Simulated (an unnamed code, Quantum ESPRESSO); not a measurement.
# Al(100), 7 layers: vacuum level and surface dipole, part 2 of 5

Wanted: work functions and the surface dipole of Al(100), 7 layers at several levels, with their cost.

Quantum ESPRESSO 7.5; plane-wave DFT, PBE, GBRV ultrasoft pseudopotentials; geometry and cross-check by the unnamed code with PAW datasets.

So far. Step 2 (Geometry from the unnamed code): The relaxation lowers the energy by 2 meV an atom. Held were the atoms numbered 3, 4 and 5; the forces quoted are those on the free ones.

### 3. SCF with pw.x

The work function is the vacuum level less the Fermi level, so the run needs a vacuum wide enough for a flat potential.

Level of this step: plane-wave DFT, PBE, GBRV ultrasoft pseudopotentials (Quantum ESPRESSO 7.5).

Input file scf.in:

```
&control
  prefix = 'scf'
  outdir = './out'
  pseudo_dir = './pseudo'
  calculation = 'scf'
  tprnfor = .true.
/
&system
  ibrav = 0
  nat = 7
  ntyp = 1
  ecutwfc = 40
  ecutrho = 200
  occupations = 'smearing'
  smearing = 'mv'
  degauss = 0.02
/
&electrons
  conv_thr = 1e-07
  mixing_beta = 0.4
  electron_maxstep = 120
  mixing_mode = 'local-TF'
/
ATOMIC_SPECIES
  Al  26.9815  al_pbe_v1.uspp.F.UPF
CELL_PARAMETERS angstrom
  2.86378246380000 0.00000000000000 0.00000000000000
  0.00000000000000 2.86378246380000 0.00000000000000
  0.00000000000000 0.00000000000000 28.15000000000000
ATOMIC_POSITIONS crystal
  Al  0.000000000000 0.000000000000 0.284747178615
  Al  0.500000000000 0.500000000000 0.358190047487
  Al  0.000000000000 0.000000000000 0.428063943200
  Al  0.500000000000 0.500000000000 0.500000000000
  Al  0.000000000000 0.000000000000 0.571936056800
  Al  0.500000000000 0.500000000000 0.641809949544
  Al  -0.000000000000 0.000000000000 0.715252838659
K_POINTS automatic
  8 8 1 0 0 0
```

Command:

```bash
> OMP_NUM_THREADS=1 mpirun -n 2 pw.x -nk 2 -in scf.in > scf.out
```

Log:

```text
Program PWSCF v.7.5 starts
[citation notice left out]

     Parallel version (MPI & OpenMP), running on       2 processor cores
     Number of MPI processes:                 2
     Threads/MPI process:                     1

     MPI processes distributed on     1 nodes
[...]
Current dimensions of program PWSCF are:
     Max number of different atomic species (ntypx) = 10
     Max number of k-points (npk) =  40000
     Max angular momentum in pseudopotentials (lmaxx) =  4
     Message from routine setup:
     using ibrav=0 with symmetry is DISCOURAGED, use correct ibrav instead

     K-points division:     npool     =       2
     Subspace diagonalization in iterative solution of the eigenvalue problem:
     a serial algorithm will be used

     G-vector sticks info
     --------------------
     sticks:   dense  smooth     PW     G-vecs:    dense   smooth      PW
     Sum         473     373    121                74407    53307    9601

     Using Slab Decomposition

     bravais-lattice index     =            0
     lattice parameter (alat)  =       5.4118  a.u.
     unit-cell volume          =    1557.9555 (a.u.)^3
     number of atoms/cell      =            7
     number of atomic types    =            1
     number of electrons       =        21.00
     number of Kohn-Sham states=           15
     kinetic-energy cutoff     =      40.0000  Ry
     charge density cutoff     =     200.0000  Ry
     scf convergence threshold =      1.0E-07
     mixing beta               =       0.4000
     number of iterations used =            8  local-TF  mixing
     Exchange-correlation= SLA  PW   PBE  PBE
                           (   1   4   3   4   0   0   0)

     celldm(1)=   5.411765  celldm(2)=   0.000000  celldm(3)=   0.000000
     celldm(4)=   0.000000  celldm(5)=   0.000000  celldm(6)=   0.000000

     crystal axes: (cart. coord. in units of alat)
               a(1) = (   1.000000   0.000000   0.000000 )
               a(2) = (   0.000000   1.000000   0.000000 )
               a(3) = (   0.000000   0.000000   9.829657 )

     reciprocal axes: (cart. coord. in units 2 pi/alat)
               b(1) = (  1.000000  0.000000  0.000000 )
               b(2) = (  0.000000  1.000000  0.000000 )
               b(3) = (  0.000000  0.000000  0.101733 )

     PseudoPot. # 1 for Al read from file:
     ./pseudo/al_pbe_v1.uspp.F.UPF
     Pseudo is Ultrasoft + core correction, Zval =  3.0
     Generated by new atomic code, or converted to UPF format
     Using radial grid of  893 points,  3 beta functions with:
                l(1) =   0
                l(2) =   1
                l(3) =   2
     Q(r) pseudized with  8 coefficients,  rinner =    0.900   0.900   0.900
                                                       0.900   0.900

     atomic species   valence    mass     pseudopotential
     Al                3.00    26.98150     Al( 1.00)

     16 Sym. Ops., with inversion, found

   Cartesian axes

     site n.     atom                  positions (alat units)
         1        Al     tau(   1) = (   0.0000000   0.0000000   2.7989672  )
         2        Al     tau(   2) = (   0.5000000   0.5000000   3.5208854  )
         3        Al     tau(   3) = (   0.0000000   0.0000000   4.2077218  )
         4        Al     tau(   4) = (   0.5000000   0.5000000   4.9148286  )
         5        Al     tau(   5) = (   0.0000000   0.0000000   5.6219354  )
         6        Al     tau(   6) = (   0.5000000   0.5000000   6.3087718  )
         7        Al     tau(   7) = (   0.0000000   0.0000000   7.0306902  )

     number of k points=    15  Marzari-Vanderbilt smearing, width (Ry)=  0.0200
                       cart. coord. in units 2pi/alat
        k(    1) = (   0.0000000   0.0000000   0.0000000), wk =   0.0312500
        k(    2) = (   0.0000000   0.1250000   0.0000000), wk =   0.1250000
        k(    3) = (   0.0000000   0.2500000   0.0000000), wk =   0.1250000
        k(    4) = (   0.0000000   0.3750000   0.0000000), wk =   0.1250000
        k(    5) = (   0.0000000  -0.5000000   0.0000000), wk =   0.0625000
        k(    6) = (   0.1250000   0.1250000   0.0000000), wk =   0.1250000
        k(    7) = (   0.1250000   0.2500000   0.0000000), wk =   0.2500000
        k(    8) = (   0.1250000   0.3750000   0.0000000), wk =   0.2500000
        k(    9) = (   0.1250000  -0.5000000   0.0000000), wk =   0.1250000
        k(   10) = (   0.2500000   0.2500000   0.0000000), wk =   0.1250000
[...]
k(   15) = (  -0.5000000  -0.5000000   0.0000000), wk =   0.0312500

     Dense  grid:    74407 G-vectors     FFT dimensions: (  25,  25, 240)

     Smooth grid:    53307 G-vectors     FFT dimensions: (  24,  24, 216)

     Initial potential from superposition of free atoms

     starting charge      20.9827, renormalised to      21.0000

     negative rho (up, down):  1.561E-04 0.000E+00
     Starting wfcs are   28 randomized atomic wfcs

     Self-consistent Calculation

     iteration #  1     ecut=    40.00 Ry     beta= 0.40
     Davidson diagonalization with overlap
     ethr =  1.00E-02,  avg # of iterations =  2.9

     negative rho (up, down):  3.100E-06 0.000E+00

     total energy              =     -46.90821611 Ry
     estimated scf accuracy    <       0.64101989 Ry

     iteration #  2     ecut=    40.00 Ry     beta= 0.40
[...]
negative rho (up, down):  1.064E-04 0.000E+00

[...]
total energy              =     -46.85954915 Ry
     estimated scf accuracy    <       0.37650298 Ry

     iteration #  3     ecut=    40.00 Ry     beta= 0.40
[...]
total energy              =     -46.88374347 Ry
     estimated scf accuracy    <       0.01558340 Ry

     iteration #  4     ecut=    40.00 Ry     beta= 0.40
[...]
c_bands:  2 eigenvalues not converged
[...]
negative rho (up, down):  9.441E-06 0.000E+00

[...]
total energy              =     -46.88444551 Ry
     estimated scf accuracy    <       0.01090542 Ry

     iteration #  5     ecut=    40.00 Ry     beta= 0.40
[...]
negative rho (up, down):  3.279E-04 0.000E+00

[...]
total energy              =     -46.88280742 Ry
     estimated scf accuracy    <       0.01386860 Ry

     iteration #  6     ecut=    40.00 Ry     beta= 0.40
[...]
total energy              =     -46.88300879 Ry
     estimated scf accuracy    <       0.00401951 Ry

     iteration #  7     ecut=    40.00 Ry     beta= 0.40
[...]
negative rho (up, down):  1.533E-03 0.000E+00

[...]
total energy              =     -46.88275386 Ry
     estimated scf accuracy    <       0.00202242 Ry

     iteration #  8     ecut=    40.00 Ry     beta= 0.40
[...]
negative rho (up, down):  5.797E-03 0.000E+00

[...]
total energy              =     -46.88263991 Ry
     estimated scf accuracy    <       0.00137838 Ry

     iteration #  9     ecut=    40.00 Ry     beta= 0.40
[...]
c_bands:  1 eigenvalues not converged
[...]
negative rho (up, down):  5.800E-03 0.000E+00

[...]
total energy              =     -46.88263959 Ry
     estimated scf accuracy    <       0.00042068 Ry

     iteration # 10     ecut=    40.00 Ry     beta= 0.40
[...]
negative rho (up, down):  6.122E-04 0.000E+00

[...]
total energy              =     -46.88260921 Ry
     estimated scf accuracy    <       0.00102018 Ry

     iteration # 11     ecut=    40.00 Ry     beta= 0.40
[...]
negative rho (up, down):  3.960E-04 0.000E+00

[...]
total energy              =     -46.88271264 Ry
     estimated scf accuracy    <       0.00011850 Ry

     iteration # 12     ecut=    40.00 Ry     beta= 0.40
[...]
negative rho (up, down):  1.834E-04 0.000E+00

[...]
total energy              =     -46.88270365 Ry
     estimated scf accuracy    <       0.00007584 Ry

     iteration # 13     ecut=    40.00 Ry     beta= 0.40
[...]
negative rho (up, down):  1.969E-04 0.000E+00

[...]
total energy              =     -46.88270741 Ry
     estimated scf accuracy    <       0.00000204 Ry

     iteration # 14     ecut=    40.00 Ry     beta= 0.40
[...]
negative rho (up, down):  1.968E-04 0.000E+00

[...]
total energy              =     -46.88270799 Ry
     estimated scf accuracy    <       0.00000094 Ry

     iteration # 15     ecut=    40.00 Ry     beta= 0.40
[...]
negative rho (up, down):  1.982E-04 0.000E+00

[...]
total energy              =     -46.88270804 Ry
     estimated scf accuracy    <       0.00000017 Ry

     iteration # 16     ecut=    40.00 Ry     beta= 0.40
[...]
negative rho (up, down):  2.010E-04 0.000E+00

[...]
End of self-consistent calculation

          k = 0.0000 0.0000 0.0000 (  6723 PWs)   bands (ev):

    -9.0826  -8.5517  -7.6843  -6.5744  -5.2384  -3.5631  -1.6174  -0.3465
     2.2837   4.1544   5.3948   6.2246   6.3244   7.5456   7.5456

          k = 0.0000 0.1250 0.0000 (  6707 PWs)   bands (ev):

    -8.8008  -8.2707  -7.4045  -6.2963  -4.9624  -3.2897  -1.3463  -0.0835
     2.5348   4.1038   4.3241   4.6716   5.3710   5.6849   6.6063

          k = 0.0000 0.2500 0.0000 (  6691 PWs)   bands (ev):

    -7.9583  -7.4305  -6.5680  -5.4649  -4.1376  -2.4734  -0.5457   0.6985
     0.7459   1.2468   2.0727   3.1333   3.3748   4.4019   5.2278

          k = 0.0000 0.3750 0.0000 (  6649 PWs)   bands (ev):

    -6.5638  -6.0401  -5.1838  -4.0904  -2.7779  -2.1841  -1.6808  -1.1145
    -0.8333   0.2359   0.7742   1.5698   1.9955   3.1921   4.5740

          k = 0.0000-0.5000 0.0000 (  6662 PWs)   bands (ev):

    -4.6339  -4.6319  -4.1377  -4.0939  -3.3449  -3.1822  -2.2082  -2.1517
    -0.9825  -0.7831   0.5866   0.9340   2.3974   3.0235   3.5740

          k = 0.1250 0.1250 0.0000 (  6689 PWs)   bands (ev):

    -8.5195  -7.9902  -7.1252  -6.0186  -4.6869  -3.0168  -1.0758   0.1794
     2.7922   3.7934   4.2836   4.6303   5.1009   5.2659   5.7623

[...]
the Fermi energy is     1.8640 ev

!    total energy              =     -46.88270807 Ry
     estimated scf accuracy    <       0.00000002 Ry
     smearing contrib. (-TS)   =       0.00001101 Ry
     internal energy E=F+TS    =     -46.88271907 Ry

     The total energy is F=E-TS. E is the sum of the following terms:
     one-electron contribution =    -397.41525273 Ry
     hartree contribution      =     204.58911149 Ry
     xc contribution           =     -29.82849629 Ry
     ewald contribution        =     175.77191845 Ry

     convergence has been achieved in  16 iterations

     negative rho (up, down):  2.010E-04 0.000E+00

     Forces acting on atoms (cartesian axes, Ry/au):

     atom    1 type  1   force =     0.00000000    0.00000000    0.00129665
     atom    2 type  1   force =     0.00000000    0.00000000    0.00076414
     atom    3 type  1   force =     0.00000000    0.00000000   -0.00200453
     atom    4 type  1   force =     0.00000000    0.00000000    0.00000000
     atom    5 type  1   force =     0.00000000    0.00000000    0.00200453
     atom    6 type  1   force =     0.00000000    0.00000000   -0.00076414
     atom    7 type  1   force =     0.00000000    0.00000000   -0.00129665

     Total force =     0.003545     Total SCF correction =     0.000222

[...]
=------------------------------------------------------------------------------=
   JOB DONE.
=------------------------------------------------------------------------------=
```

This step gave:

```
free energy  : -637.8717 eV
Fermi energy : 1.864 eV
```

The run needed 16 iterations to bring the estimated error under 1e-07 Ry; the largest force on any atom, held or free, is 0.05 eV/Å.

### 4. Electrostatic potential

The vacuum level is read from the electrostatic potential (plot_num = 11), averaged over planes.

Input file pot.in:

```
&inputpp
  prefix = 'scf'
  outdir = './out'
  filplot = 'pot.dat'
  plot_num = 11
/
```

Command:

```bash
> OMP_NUM_THREADS=1 mpirun -n 2 pp.x -in pot.in > pot.out
```

Log:

```text
[banner, memory and clock lines left out]
Program POST-PROC v.7.5 starts

          URL

     ./out/scf.save/

     IMPORTANT: XC functional enforced from input :
     Exchange-correlation= PBE
                           (   1   4   3   4   0   0   0)
     Any further DFT definition will be discarded
     Please, verify this is what you really want

     negative rho (up, down):  2.010E-04 0.000E+00

     Calling punch_plot, plot_num =  11
     Writing data to file  pot.dat
     Message from routine chdens:
     namelist plot not found or invalid, exiting
```

This step gave:

```
work function of the upper face                                       : 4.218 eV
slope of the potential above                                          : 1.67e-4 eV/Å
upper vacuum line continued to the top atoms, over the Fermi level    : 4.217 eV
work function of the lower face                                       : 4.218 eV
slope of the potential below                                          : -9.49e-5 eV/Å
lower vacuum line continued to the bottom atoms, over the Fermi level : 4.217 eV
```

The potential energy, planar mean oscillates, so the rows of the table below give means over windows of 1.99 Å about each position, cut where the curve ends. Its maxima inside the range that stand out by 2 % of the span (Å: eV): 9.0: -1.70, 11.0: -2.29, 13.0: -1.99, 15.1: -1.99, 17.1: -2.29, 19.1: -1.70. Its minima: 8.0: -11.7, 10.1: -11.9, 12.1: -11.9, 14.1: -12.1, 16.1: -11.9, 18.1: -11.9, 20.2: -11.7.

Electrostatic potential energy of an electron; zero at the Fermi level. Table of potential energy, planar mean by z; means over each step:

```tsv
z (Å)	potential energy, planar mean (eV)
0.99	4.22
2.98	4.22
4.97	4.16
6.96	-1.17
8.95	-6.31
10.94	-6.94
12.93	-6.65
14.92	-6.68
16.91	-6.94
18.90	-6.36
20.89	-3.36
22.88	4.10
24.87	4.22
26.86	4.22
```

Electrostatic potential energy in the ca plane at fractional y = 0.000, with atoms of Al within 0.2 Å of it. With pseudopotentials it is smooth inside the atoms' cores, unlike the true potential.

Ten even steps from '0' (-52 eV) to '9' (4 eV), each cell a mean:
```
89999862015899998620158999986200479999999999
89999975457899999854478999998544789999999999
99999988788999999887789999999877899999999999
99999999899999999998999999999989999999999999
99999998889999999988899999999888999999999999
99999986568999999875678999998756799999999999
89999863126899998731258999987312589999999999
89999851004899998610047999986100379999999999
```
Columns run along c (16.0 Å, from fractional 0.32 to 0.89 of the cell; values clipped at the 3rd and 97th percentile), rows up along a (2.9 Å). Atoms in or near the plane, at fractional coordinates: Al at (0.43, 0.00), Al at (0.57, 0.00), Al at (0.72, 0.00).

The vacuum is flat to 0.2 meV/Å, so its level is well defined. Inside the slab the curve depends on the local part of the pseudopotentials; only the vacuum level has a meaning of its own.

### 5. Macroscopic average

A running mean over one period damps the atomic wiggles and leaves the mean of this pseudopotential's potential.

Input file avg.in:

```
1
pot.dat
1.0
556
3
3.8266954024
```

Command:

```bash
> OMP_NUM_THREADS=1 average.x < avg.in > avg.out
```

Log:

```text
[banner, memory and clock lines left out]
Program AVERAGE v.7.5 starts

          URL

     Reading header from file  pot.dat
     Reading data from file  pot.dat
     Output written to file avg.dat

[...]
```

Numbers from this step:

* average.x's running mean inside the slab, on the run's own zero: -4.926 eV
* mean potential by an exact Fourier window inside the slab, on the run's own zero: -4.924 eV

The potential energy (planar mean) oscillates, so the rows of the table below give means over windows of 1.97 Å about each position, cut where the curve ends. Its maxima inside the range that stand out by 2 % of the span (Å: eV): 9.1: -1.70, 11.0: -2.27, 13.0: -2.00, 15.1: -1.96, 17.1: -2.26, 19.1: -1.70. Its minima: 8.1: -11.7, 10.1: -11.9, 12.0: -11.9, 14.1: -12.1, 16.0: -11.8, 18.1: -11.9, 20.2: -11.7.

Electrostatic potential energy of an electron; zero at the Fermi level; window 2.0250 Å. Table of potential energy by z; means over each step:

```tsv
z (Å)	planar mean (eV)	running mean (eV)
0.98	4.22	4.22
2.96	4.22	4.22
4.93	4.17	4.10
6.90	-0.600	-0.927
8.87	-6.28	-6.43
10.84	-6.90	-6.88
12.80	-6.63	-6.73
14.78	-6.69	-6.75
16.75	-6.89	-6.88
18.71	-6.43	-6.54
20.69	-4.71	-3.67
22.66	4.02	3.76
24.62	4.22	4.21
26.60	4.22	4.22
```

Where the running mean is not flat inside, average.x's window, rounded to the grid, doesn't match the spacings there.

### 6. Density by pp.x

The density shows how far the electrons spill into the vacuum.

Input file rho.in:

```
&inputpp
  prefix = 'scf'
  outdir = './out'
  filplot = 'rho.dat'
  plot_num = 0
/
```

Command:

```bash
> OMP_NUM_THREADS=1 mpirun -n 2 pp.x -in rho.in > rho.out
```

Log:

```text
[banner, memory and clock lines left out]
Program POST-PROC v.7.5 starts

          URL

     ./out/scf.save/

     IMPORTANT: XC functional enforced from input :
     Exchange-correlation= PBE
                           (   1   4   3   4   0   0   0)
     Any further DFT definition will be discarded
     Please, verify this is what you really want

     negative rho (up, down):  2.010E-04 0.000E+00

     Calling punch_plot, plot_num =   0
     Writing data to file  rho.dat
     Message from routine chdens:
     namelist plot not found or invalid, exiting
```

Numbers from this step:

- electrons by integration: 21.00 e

The valence density, planar mean oscillates, so the rows of the table below give means over windows of 1 Å about each position, cut where the curve ends. Its maxima inside the range that stand out by 2 % of the span (Å: e/Å³): 8.0: 0.176, 9.1: 0.186, 10.1: 0.180, 11.1: 0.205, 12.1: 0.180, 13.0: 0.196, 14.1: 0.177, 15.1: 0.196, 16.1: 0.180, 17.0: 0.205, 18.1: 0.180, 19.0: 0.186, 20.2: 0.176. Its minima: 8.3: 0.163, 9.7: 0.164, 10.3: 0.168, 11.7: 0.170, 12.3: 0.164, 13.8: 0.164, 14.3: 0.164, 15.8: 0.164, 16.4: 0.170, 17.8: 0.168, 18.4: 0.164, 19.8: 0.163.

Mean over planes. The valence density, planar mean by z; means over each step:

z (Å), valence density, planar mean (e/Å³) and a bar:
```
        3      0.000 
        4      0.000 
        5      0.001 
        6      0.013 ##
        7      0.089 ##############
        8      0.162 #########################
        9      0.183 ############################
       10      0.172 ##########################
       11      0.197 ##############################
       12      0.174 ##########################
       13      0.190 #############################
       14      0.170 ##########################
       15      0.190 #############################
       16      0.173 ##########################
       17      0.197 ##############################
       18      0.173 ##########################
       19      0.183 ############################
       20      0.167 #########################
       21      0.104 ################
       22      0.019 ###
       23      0.002 
       24      0.000 
       25      0.000
```

Valence density in the ca plane at fractional y = 0.000, with atoms of Al within 0.2 Å of it. It is the smooth field of the valence electrons, not physical close to the nuclei.

Ten steps, logarithmic in the rise over the least value, from '0' (0.00 × 1e-1 e/Å³) to '9' (8.81 × 1e-1 e/Å³), each cell a mean:
```
66556665756665566657566655666476564310000000
66666666566666666665666666666666654310000000
66666667666666666666766666666676654210000000
66666666666666666666666666666666654210000000
66666666666666666666666666666666654210000000
66666676666666666666676666666666654210000000
66666665556666566655566666666555664310000000
66556666966665566659756655666498565310000000
```
Columns run along c (16.0 Å, from fractional 0.32 to 0.89 of the cell), rows up along a (2.9 Å). Atoms in or near the plane, at fractional coordinates: Al at (0.43, 0.00), Al at (0.57, 0.00), Al at (0.72, 0.00).

The density integrates to 21.000 electrons, as the 21 of the input ask.

(Continued in part 3 of 5.)

[Logs are printed without paths, hosts, clocks, repeated set-up lines and the standing remarks that a program may print on its own settings, such as how far it seeks lower states.]

[Hosts, paths, dates, database ids (printed as entryN), source tags and the programs' standing remarks are cut or masked in the printed files.]

[Maps of the electrostatic potential energy from the unnamed code leave out the sawtooth potential of an applied field or a dipole correction, so their vacuum need not be flat; planar profiles and work functions include it.]
